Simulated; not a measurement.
# SiC/AlN/Hf: a contact from a semiconductor to a metal

Aim: where the metal's Fermi level sits in the semiconductor's gap in SiC/AlN/Hf, and what the stack passes. The semiconductor is SiC zinc blende(111), undoped, with its far face capped by hydrogen, and the metal is Hf hcp(0001), with AlN zinc blende(111) between them (whole bilayers). After relaxation the nearest pair at the metal is Hf–Al at 3.23 Å, at a slant. The common net has a side of 3.097 Å, which strains the semiconductor by +0.0 %, the layer between by -0.5 % and the metal by -3.2 %, against typed lattice constants near PBE's. The first steps treat the bulk crystals alone.

Calculated with an electronic-structure code; PBE DFT, plane waves, PAW files, in the first sound run; inputs show where later runs differ.

**1. The structure**

It takes space group F-43m (No. 216, cubic). The conventional cell has a = 4.380 Å, b = 4.380 Å, c = 4.380 Å, α = 90.00°, β = 90.00°, γ = 90.00°. Si has 4 C at 1.90 Å nearest. C has 4 Si at 1.90 Å nearest. Farther neighbours are not listed.

**2. Layer spacing of the electrode, 6 atoms, electrode SiC zinc blende(111)**

The electrode is held to the junction's net and relaxed along the normal; its spacing is used for the ideal lead layers.

Input file input.yaml:

```yaml
crystal:
  lattice:
    - [3.097, 0.0, 0.0]
    - [-1.5485, 2.6820806755, 0.0]
    - [0.0, 0.0, 7.5866014998]
  atoms:
    - { symbol: Si, position: [0.0, 0.0, 0.0] }
    - { symbol: C, position: [0.0, 0.0, 0.25] }
    - { symbol: Si, position: [0.3333333333, 0.6666666667, 0.3333333333] }
    - { symbol: C, position: [0.3333333333, 0.6666666667, 0.5833333333] }
    - { symbol: Si, position: [0.6666666667, 0.3333333333, 0.6666666667] }
    - { symbol: C, position: [0.6666666667, 0.3333333333, 0.9166666667] }
kpoints:
  mp_grid: { grid: [12, 12, 4] }
scf:
  occupations: { method: fermi_dirac, width: 0.1 }
  max_iter: 150
hamiltonian:
  xc: pbe
relax:
  f_tol: 0.01
  max_steps: 40
  cell: { fix: [a, b, angles] }
```

On the command line:

```sh
$ dft run input.yaml --threads 4 --pin off --max-ram 12288MiB --backend cpu --events-out ev --progress --plain --runs-dir out
```

Numbers of over 12 decimals in the logs are rounded to 6 here.

The log of the run:

```text
Engine: dft, aarch64-unknown-linux-gnu
Pseudopotentials: kind: paw
Pseudopotential: Si, paw, valence charge 4, recommended cutoff 420 eV (normal), Si.paw
Pseudopotential: C, paw, valence charge 4, recommended cutoff 420 eV (normal), C.paw
Functional definition: PBE
  parameter kappa = 0.804
  parameter beta = 0.066725
  exchange = pbe_x(kappa = kappa, mu = beta*pi^2/3)
  correlation = pbe_c(beta = beta)
Crystal: 6 atoms, lattice volume = 63.017 Å³
Basis set: ecut = 420 eV, 1225 PW (Γ), exchange–correlation on 48×48×108 points (8 copies of the dense FFT grid, shifted against one another)
Bands: 18, of which v1, the nominal top of the filled ones, is band 12 counted from 1 (11 counted from 0)
Symmetry: 18 space group operations
Space group: R3m (ITA 160), of the structure as read, at distance tolerance 4.0e-5 Å
k-points: 69 of 576 (time reversal used)
Non-local potential: Si, projectors of the file, l = 0: 2, l = 1: 2, l = 2: 2
Non-local potential: C, projectors of the file, l = 0: 2, l = 1: 2, l = 2: 1
PAW form: soft (Blöchl's): semilocal exchange-correlation on the pseudo side does not see the compensation charge
PAW one-centre angular grid: Si, 110 points (default); XC on 64 Gauss nodes
PAW one-centre angular grid: C, 110 points (default); XC on 64 Gauss nodes
Initial density: superposition of atomic densities (neutral atoms: chi_scale 0, normalization atom), corrected by the library's trained network
Initial wavefunctions: pseudopotential atomic-orbital guess
Functional: x = pbe(κ = 0.804, μ = 0.219515), c = pbe(β = 0.066725)
SCF iter   1: F=—  HF=-2661.480583 eV  |F-HF|=—  |Δ(HF+E_count)|=         —  Δρ=2.38e-3  dr2=3.80e-3  ethr=1.77e-3  ⟨swp⟩=5.7  Hψ=7146  notcnv=0
preconditioner: auto → none  [insulator: Δε(μ)=1.348 eV  Ē_g=11.854 eV  σ=0.100 eV  W_gap=1.00  n_scr=4 (ndim 8)  ℏωp=22.9 eV  f_vac=0.000  D(μ)=0.00/eV (n_scr^D=0)  ε∞_Penn≈4.7]
SCF iter   2: F=—  HF=-2661.480514 eV  |F-HF|=—  |Δ(HF+E_count)|=   6.86e-5  Δρ=5.54e-4  dr2=5.85e-5  ethr=1.58e-5  ⟨swp⟩=2.3  Hψ=2590  notcnv=0
SCF iter   3: F=—  HF=-2661.480679 eV  |F-HF|=—  |Δ(HF+E_count)|=   1.65e-4  Δρ=2.58e-4  dr2=1.20e-5  ethr=2.44e-7  ⟨swp⟩=2.8  Hψ=1980  notcnv=0
iter 4 did not close the SCF: its close was put off for the readings that it lacked (scf_convergence_deferred on its scf_iter line)
SCF iter   4: F=-2661.480725 eV  HF=-2661.480725 eV  |F-HF|=1.88e-7  |Δ(HF+E_count)|=   4.61e-5  Δρ=1.36e-5  dr2=5.17e-8  ethr=5.01e-8  ⟨swp⟩=2.0  Hψ=1946  notcnv=0
iter 5 did not close the SCF: its close was put off for the readings that it lacked (scf_convergence_deferred on its scf_iter line)
SCF iter   5: F=-2661.480725 eV  HF=-2661.480725 eV  |F-HF|=7.41e-10  |Δ(HF+E_count)|=   2.12e-7  Δρ=1.49e-6  dr2=9.24e-10  ethr=2.16e-10  ⟨swp⟩=2.0  Hψ=1968  notcnv=0
SCF iter   6: F=-2661.480725 eV  HF=-2661.480725 eV  |F-HF|=3.09e-11  |Δ(HF+E_count)|=  8.72e-10  Δρ=2.40e-7  dr2=2.16e-11  ethr=3.85e-12  ⟨swp⟩=1.4  Hψ=3467  notcnv=0
SCF 1 converged in 6 iterations: F = -2661.480725 eV  dr2 = 2.16e-11
  greatest PAW one-centre occupation: 0.643 electrons in one spin orbital (limit 2), on the C atom at site 5 (counted from 0), in its partial waves of l = 0
relax step   1: F+E_penalty+E_count = -2661.48072521 eV  Δ(F+E_penalty+E_count) = +0.000e0 eV  max|allowed force component| = 6.019e-4 eV/Å  Δτ_max = 0.0000 Å  P = -0.028 GPa  Ω = 63.017 Å³  fix = [a, b, alpha, beta, gamma]  reactions: a -0.015, b -0.015 GPa  (6 SCF iters, dr2 threshold 1.00e-7 eV, accepted)
Crystal: 6 atoms, lattice volume = 63.013 Å³
Initial density: handed on by an earlier stage of this run
Initial wavefunctions: those handed on with the density
iter 1 solved again at ethr=1.37e-9 eV; its pass at ethr=3.10e-3 eV (dr2=3.29e-7 eV) is discarded
SCF iter   1: F=—  HF=-2661.480711 eV  |F-HF|=—  |Δ(HF+E_count)|=         —  Δρ=2.20e-5  dr2=3.34e-7  ethr=1.37e-9  ⟨swp⟩=2.7  Hψ=6870  notcnv=0
preconditioner: auto → none  [insulator: Δε(μ)=1.373 eV  Ē_g=11.864 eV  σ=0.100 eV  W_gap=1.00  n_scr=4 (ndim 8)  ℏωp=22.9 eV  f_vac=0.000  D(μ)=0.00/eV (n_scr^D=0)  ε∞_Penn≈4.7]
SCF iter   2: F=—  HF=-2661.480735 eV  |F-HF|=—  |Δ(HF+E_count)|=   2.39e-5  Δρ=5.92e-6  dr2=1.72e-8  ethr=1.37e-9  ⟨swp⟩=2.0  Hψ=2070  notcnv=0
iter 3 did not close the SCF: its close was put off for the readings that it lacked (scf_convergence_deferred on its scf_iter line)
SCF iter   3: F=-2661.480735 eV  HF=-2661.480735 eV  |F-HF|=8.64e-11  |Δ(HF+E_count)|=   4.45e-9  Δρ=1.91e-6  dr2=1.30e-9  ethr=7.19e-11  ⟨swp⟩=2.1  Hψ=2054  notcnv=0
iter 4 did not close the SCF: its close was put off for the readings that it lacked (scf_convergence_deferred on its scf_iter line)
SCF iter   4: F=-2661.480735 eV  HF=-2661.480735 eV  |F-HF|=1.64e-11  |Δ(HF+E_count)|=  2.50e-11  Δρ=3.09e-7  dr2=2.37e-11  ethr=5.40e-12  ⟨swp⟩=2.0  Hψ=2072  notcnv=0
iter 5 did not close the SCF: its close was put off for the readings that it lacked (scf_convergence_deferred on its scf_iter line)
SCF iter   5: F=-2661.480735 eV  HF=-2661.480735 eV  |F-HF|=9.09e-13  |Δ(HF+E_count)|=  1.86e-11  Δρ=2.91e-8  dr2=3.26e-13  ethr=1.00e-12  ⟨swp⟩=1.0  Hψ=1242  notcnv=0
iter 6 did not close the SCF: its close was put off for the readings that it lacked (scf_convergence_deferred on its scf_iter line)
SCF iter   6: F=-2661.480735 eV  HF=-2661.480735 eV  |F-HF|=4.55e-13  |Δ(HF+E_count)|=  4.55e-13  Δρ=5.73e-9  dr2=1.10e-14  ethr=1.00e-12  ⟨swp⟩=1.0  Hψ=1242  notcnv=0
SCF iter   7: F=-2661.480735 eV  HF=-2661.480735 eV  |F-HF|=0.00e0  |Δ(HF+E_count)|=  1.36e-12  Δρ=1.24e-9  dr2=7.56e-16  ethr=1.00e-12  ⟨swp⟩=1.0  Hψ=2760  notcnv=0
SCF 2 converged in 7 iterations: F = -2661.480735 eV  dr2 = 7.56e-16
relax step   2: F+E_penalty+E_count = -2661.48073472 eV  Δ(F+E_penalty+E_count) = -9.504e-6 eV  max|allowed force component| = 1.022e-3 eV/Å  Δτ_max = 0.0000 Å  P = -0.011 GPa  Ω = 63.013 Å³  energy of the carried Pulay correction = +8.637e-6 eV  fix = [a, b, alpha, beta, gamma]  reactions: a -0.010, b -0.010 GPa  (7 SCF iters, dr2 threshold 7.10e-9 eV, accepted)
Initial wavefunctions: pseudopotential atomic-orbital guess (no wavefunctions were taken with the density)
iter 1 solved again at ethr=7.88e-8 eV; its pass at ethr=3.10e-3 eV (dr2=1.89e-5 eV) is discarded
SCF iter   1: F=—  HF=-2661.480711 eV  |F-HF|=—  |Δ(HF+E_count)|=         —  Δρ=4.10e-6  dr2=4.73e-9  ethr=7.88e-8  ⟨swp⟩=3.0  Hψ=10492  notcnv=0
eigensolver tolerance schedule: the retry pair's looser diagonalisation over-reported the residual by 3996.91 of it (diagonalisation noise at 0.11 of the residual, at the tolerance the schedule requests for it); recorded, not acted on — ethr = c·dr2/N_el stays at c = 1.0e-1
SCF iter   2: F=—  HF=-2661.480735 eV  |F-HF|=—  |Δ(HF+E_count)|=   2.40e-5  Δρ=2.24e-6  dr2=1.79e-9  ethr=1.97e-11  ⟨swp⟩=3.0  Hψ=2815  notcnv=0
SCF iter   3: F=—  HF=-2661.480735 eV  |F-HF|=—  |Δ(HF+E_count)|=  2.13e-10  Δρ=1.44e-6  dr2=6.54e-10  ethr=7.44e-12  ⟨swp⟩=1.0  Hψ=1242  notcnv=0
SCF iter   4: F=—  HF=-2661.480735 eV  |F-HF|=—  |Δ(HF+E_count)|=  4.27e-11  Δρ=9.20e-7  dr2=2.44e-10  ethr=2.73e-12  ⟨swp⟩=1.0  Hψ=1242  notcnv=0
SCF iter   5: F=—  HF=-2661.480735 eV  |F-HF|=—  |Δ(HF+E_count)|=  1.82e-12  Δρ=7.00e-7  dr2=1.37e-10  ethr=1.02e-12  ⟨swp⟩=1.0  Hψ=1242  notcnv=0
SCF iter   6: F=—  HF=-2661.480735 eV  |F-HF|=—  |Δ(HF+E_count)|=  9.09e-13  Δρ=5.39e-7  dr2=8.16e-11  ethr=1.00e-12  ⟨swp⟩=1.0  Hψ=1242  notcnv=0
iter 7 did not close the SCF: its close was put off for the readings that it lacked (scf_convergence_deferred on its scf_iter line)
SCF iter   7: F=-2661.480735 eV  HF=-2661.480735 eV  |F-HF|=1.82e-12  |Δ(HF+E_count)|=  9.09e-13  Δρ=2.86e-7  dr2=2.31e-11  ethr=1.00e-12  ⟨swp⟩=1.0  Hψ=1242  notcnv=0
iter 8 did not close the SCF: its close was put off for the readings that it lacked (scf_convergence_deferred on its scf_iter line)
SCF iter   8: F=-2661.480735 eV  HF=-2661.480735 eV  |F-HF|=4.55e-13  |Δ(HF+E_count)|=  9.09e-13  Δρ=1.04e-7  dr2=3.04e-12  ethr=1.00e-12  ⟨swp⟩=1.0  Hψ=1242  notcnv=0
iter 9 did not close the SCF: its close was put off for the readings that it lacked (scf_convergence_deferred on its scf_iter line)
SCF iter   9: F=-2661.480735 eV  HF=-2661.480735 eV  |F-HF|=4.55e-13  |Δ(HF+E_count)|=  9.09e-13  Δρ=3.64e-8  dr2=3.63e-13  ethr=1.00e-12  ⟨swp⟩=1.0  Hψ=1242  notcnv=0
iter 10 did not close the SCF: its close was put off for the readings that it lacked (scf_convergence_deferred on its scf_iter line)
SCF iter  10: F=-2661.480735 eV  HF=-2661.480735 eV  |F-HF|=1.36e-12  |Δ(HF+E_count)|=  4.55e-13  Δρ=3.81e-10  dr2=8.67e-17  ethr=1.00e-12  ⟨swp⟩=1.0  Hψ=1242  notcnv=0
SCF iter  11: F=-2661.480735 eV  HF=-2661.480735 eV  |F-HF|=9.09e-13  |Δ(HF+E_count)|=  9.09e-13  Δρ=4.02e-10  dr2=8.26e-17  ethr=1.00e-12  ⟨swp⟩=1.0  Hψ=2766  notcnv=0
SCF 3 converged in 11 iterations: F = -2661.480735 eV  dr2 = 8.26e-17
relax step   3: F+E_penalty+E_count = -2661.48073472 eV  Δ(F+E_penalty+E_count) = +2.274e-12 eV  max|allowed force component| = 1.022e-3 eV/Å  Δτ_max = 0.0000 Å  P = -0.012 GPa  Ω = 63.013 Å³  fix = [a, b, alpha, beta, gamma]  reactions: a -0.011, b -0.011 GPa  stress off target by 1.37e-2 GPa on what of the cell is left free  SCF on the basis re-selected at this cell (its energy is not comparable with the rows above)  (11 SCF iters)
basis re-selected at this cell: Δ(F+E_penalty+E_count) = +2.274e-12 eV, ΔP = -0.000 GPa vs the last step (what re-selecting the basis moved, of the pressure what is left beyond the Pulay correction that the steps carried, after the strain that the cell walked since its last selection, with what the two solves' SCF thresholds leave and, on support functions, any second-order correction that the steps lacked; it is no  [...]
SCF converged after 11 iterations
Free energy (F): -2661.480735 eV
Harris-Foulkes:  -2661.480735 eV  (|F-HF|=9.09e-13)
Internal energy: -2661.480680 eV  (E = F + TS)
E sigma→0 (E₀):  -2661.480708 eV
Entropy (-TS):   -0.000054 eV (-0.009 meV/atom)
Fermi energy:    10.071551 eV
--- Per-component energies (eV) ---
  E_band       = 82.509951
  E_kinetic    = 404.742827
  E_local      = -315.956988  (includes V_loc(G=0)·N_el)
  E_nonlocal   = 154.990211
  E_hartree    = 96.611039
  E_xc         = -315.708293
  E_vxc        = -327.066085  (∫ρ·V_xc dr)
  E_paw        = -1836.062422  (= ΣΔE_a)
  E_vpaw       = -27.422126  (= ΣTr[D̂ρ^β])
  E_aug_tail   = 0.000034  (compensation charges beyond the density's cutoff)
  E_ewald      = -850.097088
  E_smearing   = -0.000054  (= −TS)
  E_closure    = 0.000000  (closes the sum)
  Σ components = -2661.480735   (vs F -2661.480735, Δ=0.00e0)
--- Forces (eV/Å), atoms counted from 1 ---
  atom   1  Si    -0.00000000     0.00000000     0.00102225
  atom   2  C      0.00000000    -0.00000000    -0.00102214
  atom   3  Si    -0.00000000     0.00000000     0.00102225
  atom   4  C      0.00000000    -0.00000000    -0.00102214
  atom   5  Si    -0.00000000     0.00000000     0.00102225
  atom   6  C      0.00000000    -0.00000000    -0.00102214
  max |Σ_I F_I| component: 3.54e-7 eV/Å
--- Stress (GPa, compression-positive) ---
       -0.010601       0.000000      -0.000000
        0.000000      -0.010601      -0.000000
       -0.000000      -0.000000      -0.013740
  P = ⅓ Tr σ = -0.0116 GPa (-0.116 kbar)
--- Relaxed structure (2 steps of the walk, 2 accepted, 1 SCFs on fresh bases) ---
  F+E_penalty+E_count = -2661.48073472 eV   max|allowed force component| = 1.022e-3 eV/Å   (the final SCF, on the basis selected at the relaxed cell)
  cell:  # Å, volume = 63.0125 Å³
    - [3.097000, 0, 0]
    - [-1.548500, 2.682081, 0]
    - [0, 0, 7.586017]
  atoms:
    - { symbol: Si, position: [0, 0, -3.873759538431512e-6] }
    - { symbol: C, position: [0, 0, 0.250004] }
    - { symbol: Si, position: [0.333333, 0.666667, 0.333329] }
    - { symbol: C, position: [0.333333, 0.666667, 0.583337] }
    - { symbol: Si, position: [0.666667, 0.333333, 0.666663] }
    - { symbol: C, position: [0.666667, 0.333333, 0.916671] }
```

It took 7.5 s on 4 threads of Arm Neoverse V1, shared host; peak memory 0.42 GiB; 27 s of CPU time.

Little changed from the start: no atom moved by 0.005 Å and no cell edge by 0.1 %.

This step gave:

```yaml
free_energy: -2661.4807 eV
fermi_energy: 10.07 eV
pressure: -0.01165 GPa
```

**3. Layer spacing of the electrode, 2 atoms, electrode Hf hcp(0001)**

System of this step: Hf. Symmetry: P6_3/mmc, No. 194, hexagonal system. The conventional cell has a = 3.097 Å, b = 3.097 Å, c = 5.164 Å, α = 90.00°, β = 90.00°, γ = 120.00°. Nearest to Hf lie 12 Hf at 3.10 to 3.14 Å.

The electrode is held to the junction's net and relaxed along the normal; its spacing is used for the ideal lead layers.

input.yaml, the sections that differ from step 2:

```yaml
crystal:
  lattice:
    - [3.097, 0.0, 0.0]
    - [-1.5485, 2.6820806755, 0.0]
    - [0.0, 0.0, 5.1637828125]
  atoms:
    - { symbol: Hf, position: [0.0, 0.0, 0.0] }
    - { symbol: Hf, position: [0.3333333333, 0.6666666667, 0.5] }
kpoints:
  mp_grid: { grid: [12, 12, 6] }
# scf, hamiltonian, relax: as in step 2
```

The log of the run:

```text
[...]
Crystal: 2 atoms, lattice volume = 42.892 Å³
Basis set: ecut = 420 eV, 833 PW (Γ), exchange–correlation on 48×48×72 points (8 copies of the dense FFT grid, shifted against one another)
Bands: 32, of which v1, the nominal top of the filled ones, is band 26 counted from 1 (25 counted from 0)
Symmetry: 24 space group operations
[...]
k-points: 76 of 864
[...]
SCF iter   1: F=—  HF=-31442.681874 eV  |F-HF|=—  |Δ(HF+E_count)|=         —  Δρ=3.05e-3  dr2=1.90e-3  ethr=1.77e-3  ⟨swp⟩=4.4  Hψ=8009  notcnv=0
[...]
SCF iter   6: F=-31442.682110 eV  HF=-31442.682110 eV  |F-HF|=7.49e-10  |Δ(HF+E_count)|=   3.29e-7  Δρ=1.27e-5  dr2=3.70e-8  ethr=1.92e-10  ⟨swp⟩=5.0  Hψ=9736  notcnv=0
SCF 1 converged in 6 iterations: F = -31442.682110 eV  dr2 = 3.70e-8
[...]
relax step   1: F+E_penalty+E_count = -31442.68210953 eV  Δ(F+E_penalty+E_count) = +0.000e0 eV  max|allowed force component| = 1.203e-16 eV/Å  Δτ_max = 0.0000 Å  P = +5.771 GPa  Ω = 42.892 Å³  fix = [a, b, alpha, beta, gamma]  reactions: a +7.989, b +7.989 GPa  (6 SCF iters, dr2 threshold 1.00e-7 eV, accepted)
Crystal: 2 atoms, lattice volume = 43.425 Å³
Basis set: ecut = 420 eV, 869 PW (Γ), exchange–correlation on 48×48×72 points (8 copies of the dense FFT grid, shifted against one another)
[...]
SCF iter   5: F=-31442.682272 eV  HF=-31442.682272 eV  |F-HF|=1.37e-9  |Δ(HF+E_count)|=   3.50e-7  Δρ=9.31e-6  dr2=2.52e-8  ethr=3.85e-10  ⟨swp⟩=4.5  Hψ=9115  notcnv=0
SCF 2 converged in 5 iterations: F = -31442.682272 eV  dr2 = 2.52e-8
relax step   2: F+E_penalty+E_count = -31442.68227229 eV  Δ(F+E_penalty+E_count) = -1.628e-4 eV  max|allowed force component| = 5.227e-16 eV/Å  Δτ_max = 0.0000 Å  P = +4.279 GPa  Ω = 43.425 Å³  energy of the carried Pulay correction = -1.584e-4 eV  fix = [a, b, alpha, beta, gamma]  reactions: a +6.971, b +6.971 GPa  (5 SCF iters, dr2 threshold 2.00e-7 eV, accepted)
Crystal: 2 atoms, lattice volume = 43.184 Å³
[...]
SCF iter   4: F=-31442.683201 eV  HF=-31442.683202 eV  |F-HF|=1.09e-7  |Δ(HF+E_count)|=   1.73e-6  Δρ=2.91e-5  dr2=1.96e-7  ethr=3.85e-10  ⟨swp⟩=3.3  Hψ=11333  notcnv=0
SCF 3 converged in 4 iterations: F = -31442.683201 eV  dr2 = 1.96e-7
relax step   3: F+E_penalty+E_count = -31442.68320148 eV  Δ(F+E_penalty+E_count) = -9.292e-4 eV  max|allowed force component| = 7.401e-17 eV/Å  Δτ_max = 0.0000 Å  P = +4.942 GPa  Ω = 43.184 Å³  energy of the carried Pulay correction = -8.690e-5 eV  fix = [a, b, alpha, beta, gamma]  reactions: a +7.427, b +7.427 GPa  (4 SCF iters, dr2 threshold 2.00e-7 eV, accepted)
[...]
SCF iter   7: F=-31442.683288 eV  HF=-31442.683288 eV  |F-HF|=7.28e-12  |Δ(HF+E_count)|=    0.00e0  Δρ=1.52e-8  dr2=8.13e-14  ethr=1.00e-12  ⟨swp⟩=5.5  Hψ=11140  notcnv=0
SCF 4 converged in 7 iterations: F = -31442.683288 eV  dr2 = 8.13e-14
relax step   4: F+E_penalty+E_count = -31442.68328787 eV  Δ(F+E_penalty+E_count) = -8.639e-5 eV  max|allowed force component| = 3.238e-17 eV/Å  Δτ_max = 0.0000 Å  P = +4.942 GPa  Ω = 43.184 Å³  fix = [a, b, alpha, beta, gamma]  reactions: a +7.427, b +7.427 GPa  stress off target by 2.68e-2 GPa on what of the cell is left free  SCF on the basis re-selected at this cell (its energy is not comparable with the rows above)  (7 SCF iters)
basis re-selected at this cell: Δ(F+E_penalty+E_count) = -8.639e-5 eV, ΔP = +0.000 GPa vs the last step (what re-selecting the basis moved, of the pressure what is left beyond the Pulay correction that the steps carried, after the strain that the cell walked since its last selection, with what the two solves' SCF thresholds leave and, on support functions, any second-order correction that the steps lacked; it is no m [...]
SCF converged after 7 iterations
Free energy (F): -31442.683288 eV
[...]
Internal energy: -31442.623834 eV  (E = F + TS)
E sigma→0 (E₀):  -31442.653561 eV
Entropy (-TS):   -0.059454 eV (-29.727 meV/atom)
Fermi energy:    20.649192 eV
[...]
--- Stress (GPa, compression-positive) ---
        7.426951       0.000000       0.000000
        0.000000       7.426951       0.000000
        0.000000       0.000000      -0.026826
  P = ⅓ Tr σ = 4.9424 GPa (49.424 kbar)
--- Relaxed structure (3 steps of the walk, 3 accepted, 1 SCFs on fresh bases) ---
[...]
cell:  # Å, volume = 43.1840 Å³
    - [3.097000, 0, 0]
    - [-1.548500, 2.682081, 0]
    - [0, 0, 5.198882]
  atoms:
    - { symbol: Hf, position: [9.251858539620026e-18, -5.0885221963063406e-17, 0] }
    - { symbol: Hf, position: [0.333333, 0.666667, 0.5] }
```

Run time: 5.6 s. Hardware: 4 threads; peak memory 0.4 GiB; 21 s of CPU time.

The steps of the relaxation:

| step | energy less that of the first step (eV) | largest force component (eV/Å) | pressure (GPa) | volume (Å³) |
| --- | --- | --- | --- | --- |
| 1 | 0.0000 | 0.0000 | 5.77 | 42.89 |
| 2 | -0.0002 | 0.0000 | 4.28 | 43.43 |
| 3 | -0.0011 | 0.0000 | 4.94 | 43.18 |
| 4* | -0.0012 | 0.0000 | 4.94 | 43.18 |

Relaxation steps marked * repeat the geometry before them on a plane-wave basis chosen anew for their cell, so energy and pressure can jump there.

Forces are held to the 24 operations that the run works with; a distortion that breaks them can't arise in this run.

| conventional cell, symmetrised | before | after | change |
| --- | --- | --- | --- |
| a (Å) | 3.097 | 3.097 | -0.0 % |
| b (Å) | 3.097 | 3.097 | -0.0 % |
| c (Å) | 5.164 | 5.199 | +0.7 % |
| volume (Å³/atom) | 21.45 | 21.59 | +0.7 % |

The relaxed structure:

```xyz
2
Lattice="3.0970 0.0000 0.0000 -1.5485 2.6821 0.0000 0.0000 0.0000 5.1989" Properties=species:S:1:pos:R:3 pbc="T T T"
Hf    0.0000    0.0000    0.0000
Hf    0.0000    1.7881    2.5994
```

Numbers from this step:

```yaml
free_energy: -31442.6833 eV
fermi_energy: 20.65 eV
pressure: 4.942 GPa
```

(Continued in part 2 of 5.)

[Logs are printed without paths, hosts, clocks, repeated set-up lines and the standing remarks that a program may print on its own settings, such as how far it seeks lower states.]

[Hosts, paths, dates, database ids (printed as entryN), source tags and the programs' standing remarks are cut or masked in the printed files.]
